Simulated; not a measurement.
# Pb/ZrS2/Y: predicting the current at a higher bias

Set-up. Plane waves with PAW datasets, PBE. The lower electrode is Pb (fcc 111), the upper Y (hcp 0001) and the barrier 6 atomic planes of ZrS2 (1T layers), 14.3 Å between the electrodes' last planes; the interfaces come from a short slab relaxed first (with D3(BJ) where the barrier is layered). Density and potential are solved under bias with the ions held; a positive bias raises the lower lead's Fermi level. The zero-bias conductance is G₀ = 7.35e13 S/m². The mesh check is the change of the current on every other mesh point.

What is known so far:

| V (V) | J (ampere/m²) | J / G₀V | mesh check (%) | lead misfit (meV) |
| --- | --- | --- | --- | --- |
| −0.30 | −2.63e13 | 1.1918 | 27 | 23 |
| +0.30 | 1.05e13 | 0.4753 | 9 | 19 |

Task: Write J = G₀V (1 + aV + bV²), the first terms of a series in the bias, fix a and b from the two rows, and predict J at +1.5 V.

A: The odd part gives a = (0.4753 − 1.1918) / (2 × 0.3) = −1.194 V⁻¹, and the even part b = ((0.4753 + 1.1918) / 2 − 1) / 0.3² = −1.849 V⁻². At 1.5 V the bracket is 1 + (−1.791) + (−4.161) = −4.952, so J = −5.46e14 ampere/m².

Check: The run gave 2.37e13 ampere/m² (J / G₀V = 0.214), with a mesh check of 7 %. The series gives a current of the wrong sign, so it fails outright. The even part b rests on a departure from 1 smaller than the two mesh checks could make it, so its size and sign weren't secure. Whether higher terms of the series or mesh errors of the fitted rows make the miss wasn't traced.

Caveats: The interfaces are ideal, one cell wide, strained to a common net and relaxed from one registry with their symmetry kept. No spin-orbit coupling, phonons, disorder or image charges enter. The rows shown are chosen by tests on error estimates (under 100 to 120 %), lead steps (under 150 meV, though the program warns over 25), intact interfaces and, for fits, a steady trend in the rows shown; the data set holds 87 series of this kind, and not all pass.

Wall times in the study that this comes from, which may hold more runs than are used here (PBE+D3(BJ), cutoff 420 eV), all on 8 threads of Arm Neoverse V2, shared host:

| run | formula | atoms | k-mesh | wall time |
| --- | --- | --- | --- | --- |
| cell relaxation | Pb | 3 | 12×12×4 | 5.2 s |
| cell relaxation | Y | 2 | 12×12×5 | 1.7 s |
| relaxation of atoms | Y2ZrPb2S2 | 14 | 8×8×1 | 36 s |
